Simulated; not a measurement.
Entries from a set of simulations; values are calculated unless marked as measured.

## Lattice dynamics of AlAg2B (built on the sites of a database entry of AlAg)

Symmetry: R3m, No. 160, trigonal system. Conventional cell: a = 3.005 Å, b = 3.005 Å, c = 23.387 Å, α = 90.00°, β = 90.00°, γ = 120.00°. Nearest to B lie 3 Al at 2.27 Å and 3 Ag at 2.36 Å. Nearest to Al lie 3 B at 2.27 Å and 3 Ag at 2.82 Å. Ag has 3 Al at 2.82 Å and 9 Ag at 3.00 to 3.04 Å nearest. Ag has 3 B at 2.36 Å and 9 Ag at 3.00 to 3.04 Å nearest. Farther neighbours are not listed.

```
B Al Ag
1.0
     1.50227    0.86734    7.79572
    -1.50227    0.86734    7.79572
     0.00000   -1.73467    7.79572
B Al Ag
1 1 2
Direct
  0.37136 0.37136 0.37136
  0.64208 0.64208 0.64208
  0.88011 0.88011 0.88011
  0.10645 0.10645 0.10645
```

- method: DFT RPBE, scalar-relativistic, plane waves, PAW
- program: unnamed code
- settings of one run: cutoff 420 eV, 18×18×18 k-mesh, Methfessel-Paxton occupations, smearing width 0.2 eV
- cost: 1 run, 14 min in all on 8 threads of Arm Neoverse V2, shared host (the runs of this entry)
- notes: The structure was built from a prototype and need not be the compound’s stable phase. With no gap, or one that is small against the smearing, the frequencies hang on the k mesh and the smearing, most of all near Kohn anomalies. The starting cell was built on a prototype and not taken from a measurement, so the phase need not exist. These are harmonic frequencies at zero temperature: anharmonic shifts, linewidths and thermal expansion are left out.
- space group (within 0.01 Å): R3m
- volume per atom: 15.2 Å³
- electronic character: no gap on this mesh
- highest optical mode at the zone centre (no LO-TO term): 481 cm⁻¹
- lowest optical zone-centre mode: 61.8 cm⁻¹
- imaginary modes at Γ (the only wavevector solved): none

The structure is stable against zone-centre distortions, since no mode there is imaginary; other wavevectors were not solved, so zone-boundary instabilities are untested. The optical modes at Γ span 62 to 481 cm⁻¹.

[Logs are printed without paths, hosts, clocks, repeated set-up lines and the standing remarks that a program may print on its own settings, such as how far it seeks lower states.]

[Hosts, paths, dates, database ids (printed as entryN), source tags and the programs' standing remarks are cut or masked in the printed files.]
